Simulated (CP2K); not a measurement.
# Near-edge X-ray absorption of 3-methylpyrrole by TDDFT

Where do the core excitations of 3-methylpyrrole lie (C K edge), and which settings decide that?

Program: CP2K 2026.2. Level of theory: linear-response TDDFT with core-valence separation, all-electron GAPW. Results are calculated unless marked as measured.

Most raw output is cut from this account.

### 1. The starting structure

Bond lengths: C1–C2 1.485 Å, C2–C3 1.423 Å, C3–C4 1.376 Å, C4–N5 1.369 Å, C2–C6 1.381 Å, N5–C6 1.370 Å, C1–H7 1.095 Å, C1–H8 1.095 Å, C1–H9 1.095 Å, C3–H10 1.083 Å, C4–H11 1.082 Å, N5–H12 1.012 Å, C6–H13 1.082 Å. Angles: C1–C2–C3 126.5°, C1–C2–C6 127.0°, C3–C2–C6 106.5°, C2–C1–H7 111.2°, C2–C1–H8 110.2°, C2–C1–H9 110.7°, H7–C1–H8 108.3°, H7–C1–H9 107.9°, H8–C1–H9 108.4°, C2–C3–C4 107.8°, C2–C3–H10 126.7°, C4–C3–H10 125.5°, C3–C4–N5 107.9°, C3–C4–H11 131.2°.

### 2. Geometry

The start structure is a rough guess, built from the bonding pattern.

run.inp reads:

```
&GLOBAL
  PROJECT mol
  RUN_TYPE GEO_OPT
  PRINT_LEVEL LOW
  PREFERRED_DIAG_LIBRARY SCALAPACK
&END GLOBAL
&MOTION
  &GEO_OPT
    OPTIMIZER BFGS
    MAX_ITER 60
    MAX_FORCE 6.0E-4
    MAX_DR 6.0E-3
    RMS_DR 3.0E-3
  &END GEO_OPT
&END MOTION
&FORCE_EVAL
  &DFT
    BASIS_SET_FILE_NAME BASIS_MOLOPT_UZH
    POTENTIAL_FILE_NAME POTENTIAL_UZH
    CHARGE 0
    &MGRID
      CUTOFF 320
      REL_CUTOFF 40
    &END MGRID
    &SCF
      EPS_SCF 1.0E-6
      MAX_SCF 60
    &END SCF
    &XC
      &XC_FUNCTIONAL PBE
      &END XC_FUNCTIONAL
    &END XC
  &END DFT
  &SUBSYS
    &CELL
      ABC 12 12 12
      PERIODIC XYZ
    &END CELL
    &TOPOLOGY
      &CENTER_COORDINATES
      &END CENTER_COORDINATES
    &END TOPOLOGY
    &COORD
      C     1.948100   -0.008900    0.052200
      C     0.464000    0.002300    0.015100
      C    -0.392600   -1.132700    0.056700
      C    -1.691600   -0.681500   -0.004200
      N    -1.659500    0.684700   -0.082900
      C    -0.357000    1.109600   -0.073700
      H     2.343700    0.967400    0.350400
      H     2.349600   -0.254900   -0.935900
      H     2.312000   -0.752800    0.768200
      H    -0.090200   -2.170100    0.124200
      H    -2.632500   -1.214800    0.001200
      H    -2.470400    1.287000   -0.140400
      H    -0.123600    2.164600   -0.130800
    &END COORD
    &KIND C
      BASIS_SET TZV2P-MOLOPT-PBE-GTH-q4
      POTENTIAL GTH-PBE-q4
    &END KIND
    &KIND N
      BASIS_SET TZV2P-MOLOPT-PBE-GTH-q5
      POTENTIAL GTH-PBE-q5
    &END KIND
    &KIND H
      BASIS_SET TZV2P-MOLOPT-PBE-GTH-q1
      POTENTIAL GTH-PBE-q1
    &END KIND
  &END SUBSYS
&END FORCE_EVAL
```

Launch:

```
OMP_NUM_THREADS=2 cp2k.psmp -i run.inp -o run.out
```

Run time: 8.8 min. Hardware: 2 threads of Arm Neoverse V2, shared host; peak memory 1 GiB.

The optimisation converged. Bond lengths (Å): C1–C2 1.500, C2–C3 1.430, C2–C6 1.386, C3–C4 1.384, C4–N5 1.377, N5–C6 1.381, C–H 1.084 to 1.101, N–H 1.012.

### 3. C K edge, PBEh(45%), aug-cc-pVDZ

One atom of each bonding pattern is excited: C1 (bonded to C and 3 H), C2 (bonded to 3 C), C3 (bonded to 2 C and H), C4 (bonded to C, N and H) and C6 (bonded to C, N and H).

run.inp reads:

```
&GLOBAL
  PROJECT mol
  RUN_TYPE ENERGY
  PRINT_LEVEL LOW
  PREFERRED_DIAG_LIBRARY SCALAPACK
&END GLOBAL
&FORCE_EVAL
  &DFT
    BASIS_SET_FILE_NAME EMSL_BASIS_SETS
    POTENTIAL_FILE_NAME POTENTIAL
    AUTO_BASIS RI_XAS MEDIUM
    CHARGE 0
    &MGRID
      CUTOFF 300
      REL_CUTOFF 50
      NGRIDS 5
    &END MGRID
    &QS
      METHOD GAPW
    &END QS
    &POISSON
      PERIODIC NONE
      PSOLVER WAVELET
    &END POISSON
    &SCF
      SCF_GUESS ATOMIC
      EPS_SCF 1.0E-07
      MAX_SCF 60
    &END SCF
    &XC
      &XC_FUNCTIONAL
        &HYB_GGA_XC_PBEH
          _BETA 0.45
        &END HYB_GGA_XC_PBEH
      &END XC_FUNCTIONAL
      &HF
        FRACTION 0.45
        &MEMORY
          MAX_MEMORY 4800
        &END MEMORY
      &END HF
    &END XC
    &XAS_TDP
      &DONOR_STATES
        DEFINE_EXCITED BY_INDEX
        ATOM_LIST 1 2 3 4 6
        STATE_TYPES 1s 1s 1s 1s 1s
        N_SEARCH 6
        LOCALIZE
      &END DONOR_STATES
      TAMM_DANCOFF T
      N_EXCITED 30
      GRID C 150 200
      &KERNEL
        RI_REGION 3
        &XC_FUNCTIONAL
          &HYB_GGA_XC_PBEH
            _BETA 0.45
          &END HYB_GGA_XC_PBEH
        &END XC_FUNCTIONAL
        &EXACT_EXCHANGE
          FRACTION 0.45
        &END EXACT_EXCHANGE
      &END KERNEL
    &END XAS_TDP
    &LOCALIZE
    &END LOCALIZE
  &END DFT
  &SUBSYS
    &CELL
      ABC 14 14 14
      PERIODIC NONE
    &END CELL
    &TOPOLOGY
      &CENTER_COORDINATES
      &END CENTER_COORDINATES
    &END TOPOLOGY
    &COORD
      C     1.956523    0.031470    0.077439
      C     0.458097    0.009449    0.018754
      C    -0.382469   -1.147276    0.023487
      C    -1.697212   -0.721837   -0.044496
      N    -1.684137    0.654387   -0.091765
      C    -0.381049    1.110004   -0.052475
      H     2.339388    1.060738    0.067327
      H     2.402228   -0.497407   -0.778993
      H     2.334061   -0.455883    0.989292
      H    -0.055901   -2.181422    0.072569
      H    -2.628602   -1.275670   -0.063593
      H    -2.505292    1.243098   -0.141256
      H    -0.155636    2.170351   -0.076291
    &END COORD
    &KIND C
      BASIS_SET aug-cc-pVDZ
      POTENTIAL ALL
    &END KIND
    &KIND N
      BASIS_SET aug-cc-pVDZ
      POTENTIAL ALL
    &END KIND
    &KIND H
      BASIS_SET aug-cc-pVDZ
      POTENTIAL ALL
    &END KIND
  &END SUBSYS
&END FORCE_EVAL
```

The job ended after 2.6 min (2 threads; peak memory 2.4 GiB; 3.4 min of CPU time).

201 basis functions. The leading line of an atom is its first one with 35 % of the strongest within 2.5 eV of its lowest line over the strength cut. The first lines with a strength over 0.0015, states within 0.01 eV together:

| atom | energy (eV) | states | strength, one atom |
| --- | --- | --- | --- |
| C1 (bonded to C and 3 H) | 283.70 | 1 | 0.0046 |
|  | 284.26 | 1 | 0.0150 |
|  | 284.42 | 1 | 0.0182 |
|  | 284.92 | 1 | 0.0034 |
|  | 285.21 | 1 | 0.0027 |
|  | 285.90 | 1 | 0.0044 |
|  | 286.21 | 1 | 0.0044 |
| C2 (bonded to 3 C) | 282.42 | 1 | 0.0521 |
|  | 284.36 | 1 | 0.0023 |
|  | 285.27 | 1 | 0.0029 |
|  | 286.16 | 2 | 0.0017 |
|  | 286.34 | 1 | 0.0024 |
|  | 286.72 | 1 | 0.0043 |
|  | 287.08 | 1 | 0.0036 |
| C3 (bonded to 2 C and H) | 282.16 | 1 | 0.0465 |
|  | 283.71 | 1 | 0.0063 |
|  | 284.20 | 2 | 0.0049 |
|  | 284.45 | 1 | 0.0016 |
|  | 284.91 | 1 | 0.0023 |
|  | 285.00 | 1 | 0.0041 |
|  | 285.99 | 1 | 0.0029 |
| C4 (bonded to C, N and H) | 282.64 | 1 | 0.0523 |
|  | 284.42 | 1 | 0.0097 |
|  | 285.31 | 1 | 0.0025 |
|  | 285.81 | 1 | 0.0022 |
|  | 286.39 | 1 | 0.0032 |
|  | 286.91 | 1 | 0.0017 |
|  | 287.00 | 1 | 0.0068 |
| C6 (bonded to C, N and H) | 282.74 | 1 | 0.0499 |
|  | 284.31 | 1 | 0.0094 |
|  | 285.10 | 1 | 0.0021 |
|  | 285.44 | 1 | 0.0031 |
|  | 285.87 | 1 | 0.0060 |
|  | 287.00 | 1 | 0.0095 |
|  | 287.01 | 1 | 0.0042 |

On this uncorrected scale the thresholds (GW2X ionisation energy less its shift, from the run below) lie at C1 285.5, C2 285.6, C3 285.3, C4 286.4 and C6 286.2 eV; lines above them are discretised continuum.

Broadened with Gaussians of full width 0.5 eV, alike atoms added (oscillator strength per eV; rows of zeros left out):

| E (eV) | sum | C1 | C2 | C3 |
| --- | --- | --- | --- | --- |
| 281.50 | 0.001 | 0.000 | 0.000 | 0.001 |
| 281.75 | 0.015 | 0.000 | 0.001 | 0.014 |
| 282.00 | 0.081 | 0.000 | 0.014 | 0.067 |
| 282.25 | 0.173 | 0.000 | 0.070 | 0.079 |
| 282.50 | 0.244 | 0.000 | 0.091 | 0.024 |
| 282.75 | 0.212 | 0.000 | 0.030 | 0.002 |
| 283.00 | 0.070 | 0.000 | 0.003 | 0.000 |
| 283.25 | 0.009 | 0.001 | 0.000 | 0.001 |
| 283.50 | 0.013 | 0.006 | 0.000 | 0.007 |
| 283.75 | 0.024 | 0.010 | 0.000 | 0.013 |
| 284.00 | 0.043 | 0.022 | 0.001 | 0.011 |
| 284.25 | 0.100 | 0.054 | 0.005 | 0.011 |
| 284.50 | 0.090 | 0.049 | 0.005 | 0.008 |
| 284.75 | 0.038 | 0.019 | 0.002 | 0.009 |
| 285.00 | 0.034 | 0.011 | 0.003 | 0.013 |
| 285.25 | 0.038 | 0.010 | 0.008 | 0.007 |
| 285.50 | 0.031 | 0.006 | 0.006 | 0.003 |
| 285.75 | 0.035 | 0.009 | 0.002 | 0.004 |
| 286.00 | 0.049 | 0.014 | 0.004 | 0.011 |
| 286.25 | 0.055 | 0.016 | 0.008 | 0.016 |
| 286.50 | 0.052 | 0.017 | 0.009 | 0.013 |
| 286.75 | 0.076 | 0.033 | 0.011 | 0.007 |
| 287.00 | 0.114 | 0.048 | 0.011 | 0.010 |
| 287.25 | 0.112 | 0.051 | 0.012 | 0.012 |
| 287.50 | 0.090 | 0.028 | 0.017 | 0.012 |
| 287.75 | 0.069 | 0.015 | 0.024 | 0.010 |
| 288.00 | 0.079 | 0.012 | 0.027 | 0.013 |
| 288.25 | 0.115 | 0.015 | 0.021 | 0.027 |
| 288.50 | 0.125 | 0.028 | 0.011 | 0.037 |
| 288.75 | 0.097 | 0.031 | 0.014 | 0.021 |
| 289.00 | 0.089 | 0.020 | 0.032 | 0.012 |

### 4. GW2X correction, C K edge

Changed: GW2X switched on. The orbitals of the earlier run with this functional and basis are copied in, so most of the SCF is skipped.

Changes to run.inp since step 3:

```diff
@@ -25,3 +25,3 @@
     &SCF
-      SCF_GUESS ATOMIC
+      SCF_GUESS RESTART
       EPS_SCF 1.0E-07
@@ -64,2 +64,4 @@
       &END KERNEL
+      &GW2X
+      &END GW2X
     &END XAS_TDP
```

The job ended after 56 s (2 threads; peak memory 2.5 GiB).

The closing ENERGY line (-247.865 Ha) differs from the SCF total energy (-249.249 Ha); it is printed after the GW2X step and isn't used here.

Against PBEh(45%) in aug-cc-pVDZ, the leading lines move by +6.33 eV (C1, to 290.59), +5.46 eV (C2, to 287.88), +5.84 eV (C3, to 288.00), +5.68 eV (C4, to 288.32) and +5.67 eV (C6, to 288.41).

| atom | GW2X shift (eV) | core ionisation energy (eV) | leading line (eV) | term value (eV) |
| --- | --- | --- | --- | --- |
| C1 | 6.33 | 291.86 | 290.59 | 1.27 |
| C2 | 5.46 | 291.03 | 287.88 | 3.15 |
| C3 | 5.85 | 291.12 | 288.00 | 3.12 |
| C4 | 5.68 | 292.06 | 288.32 | 3.74 |
| C6 | 5.68 | 291.92 | 288.41 | 3.51 |

### 5. Another functional, C K edge

Changed: functional from PBEh(45%) to PBE0.

Changes to run.inp since step 3:

```diff
@@ -32,3 +32,2 @@
         &HYB_GGA_XC_PBEH
-          _BETA 0.45
         &END HYB_GGA_XC_PBEH
@@ -36,3 +35,3 @@
       &HF
-        FRACTION 0.45
+        FRACTION 0.25
         &MEMORY
@@ -57,3 +56,2 @@
           &HYB_GGA_XC_PBEH
-            _BETA 0.45
           &END HYB_GGA_XC_PBEH
@@ -61,3 +59,3 @@
         &EXACT_EXCHANGE
-          FRACTION 0.45
+          FRACTION 0.25
         &END EXACT_EXCHANGE
```

The job ended after 1.8 min (2 threads; peak memory 2.4 GiB; 3.2 min of CPU time).

Against PBEh(45%) in aug-cc-pVDZ, the leading lines move by -5.59 eV (C2, to 276.83), -5.71 eV (C3, to 276.45), -5.51 eV (C4, to 277.13) and -5.61 eV (C6, to 277.13); the strength of C2's goes from 0.0521 to 0.0338. For C1 the rule picks another line of the list in the two runs, so no shift is given. The next line of C2 over the strength cut lies 0.84 eV higher, against 1.94.

### 6. Another basis, C K edge

Changed: basis from aug-cc-pVDZ to aug-pc-1.

Changes to run.inp since step 3:

```diff
@@ -93,3 +93,3 @@
     &KIND C
-      BASIS_SET aug-cc-pVDZ
+      BASIS_SET aug-pc-1
       POTENTIAL ALL
@@ -97,3 +97,3 @@
     &KIND N
-      BASIS_SET aug-cc-pVDZ
+      BASIS_SET aug-pc-1
       POTENTIAL ALL
@@ -101,3 +101,3 @@
     &KIND H
-      BASIS_SET aug-cc-pVDZ
+      BASIS_SET aug-pc-1
       POTENTIAL ALL
```

It took 1.8 min on 2 threads; peak memory 2.4 GiB.

Against PBEh(45%) in aug-cc-pVDZ, the leading lines move by -0.24 eV (C1, to 284.02), -0.26 eV (C2, to 282.16), -0.22 eV (C3, to 281.94), -0.26 eV (C4, to 282.38) and -0.24 eV (C6, to 282.50).

| atom | energy (eV) | states | strength, one atom |
| --- | --- | --- | --- |
| C1 (bonded to C and 3 H) | 283.45 | 1 | 0.0046 |
|  | 284.02 | 1 | 0.0150 |
|  | 284.15 | 1 | 0.0174 |
|  | 284.68 | 1 | 0.0037 |
| C2 (bonded to 3 C) | 282.16 | 1 | 0.0546 |
|  | 284.12 | 1 | 0.0024 |
|  | 284.95 | 1 | 0.0026 |
|  | 286.09 | 1 | 0.0033 |
| C3 (bonded to 2 C and H) | 281.94 | 1 | 0.0484 |
|  | 283.45 | 1 | 0.0062 |
|  | 283.93 | 1 | 0.0022 |
|  | 284.00 | 1 | 0.0025 |
| C4 (bonded to C, N and H) | 282.38 | 1 | 0.0550 |
|  | 284.15 | 1 | 0.0099 |
|  | 285.02 | 1 | 0.0025 |
|  | 285.46 | 1 | 0.0022 |
| C6 (bonded to C, N and H) | 282.50 | 1 | 0.0523 |
|  | 284.05 | 1 | 0.0095 |
|  | 284.83 | 1 | 0.0021 |
|  | 285.16 | 1 | 0.0029 |

### 7. Full TDDFT, C K edge

Changed: the Tamm–Dancoff approximation dropped. The orbitals of the earlier run with this functional and basis are copied in, so most of the SCF is skipped.

Changes to run.inp since step 3:

```diff
@@ -25,3 +25,3 @@
     &SCF
-      SCF_GUESS ATOMIC
+      SCF_GUESS RESTART
       EPS_SCF 1.0E-07
@@ -50,3 +50,3 @@
       &END DONOR_STATES
-      TAMM_DANCOFF T
+      TAMM_DANCOFF F
       N_EXCITED 30
```

Run time: 45 s. Hardware: 2 threads; peak memory 2.4 GiB.

Against PBEh(45%) in aug-cc-pVDZ, the leading lines stay where they were.

### 8. The C K edge level by level

| level | exact exchange (%) | C1 (eV) | C2 (eV) | C3 (eV) | C4 (eV) | C6 (eV) |
| --- | --- | --- | --- | --- | --- | --- |
| PBE0 | 25 | 277.18 | 276.83 | 276.45 | 277.13 | 277.13 |
| PBEh(45%) | 45 | 284.26* | 282.42 | 282.16 | 282.64 | 282.74 |
| PBEh(45%) + GW2X | 45 | 290.59* | 287.88 | 288.00 | 288.32 | 288.41 |

Leading lines; a star marks one with a weaker line over the strength cut below it.

### 9. Summary of results

```
C 1s ionisation energy, PBEh(45%) + GW2X  : C1 291.86, C2 291.03, C3 291.12, C4 292.06 and C6 291.92 eV
C K edge, leading lines, PBEh(45%) + GW2X : C1 290.59 eV, C2 287.88 eV, C3 288.00 eV, C4 288.32 eV and C6 288.41 eV
```

In words: At PBEh(45%) + GW2X the leading lines run from C2 (bonded to 3 C) to C1 (bonded to C and 3 H) over 2.71 eV. Lines are vertical, at one geometry, with no vibrational structure. GW2X ionisation energies and lines can be off by 1 to 2 eV either way, and a good line position may hide errors that cancel. These values hold no scalar relativity, about 0.1 eV for C 1s. Rydberg lines, and the discretised continuum above threshold, depend on the basis and the box.

[Logs are printed without paths, hosts, clocks, repeated set-up lines and the standing remarks that a program may print on its own settings, such as how far it seeks lower states.]

[Hosts, paths, dates, database ids (printed as entryN), source tags and the programs' standing remarks are cut or masked in the printed files.]
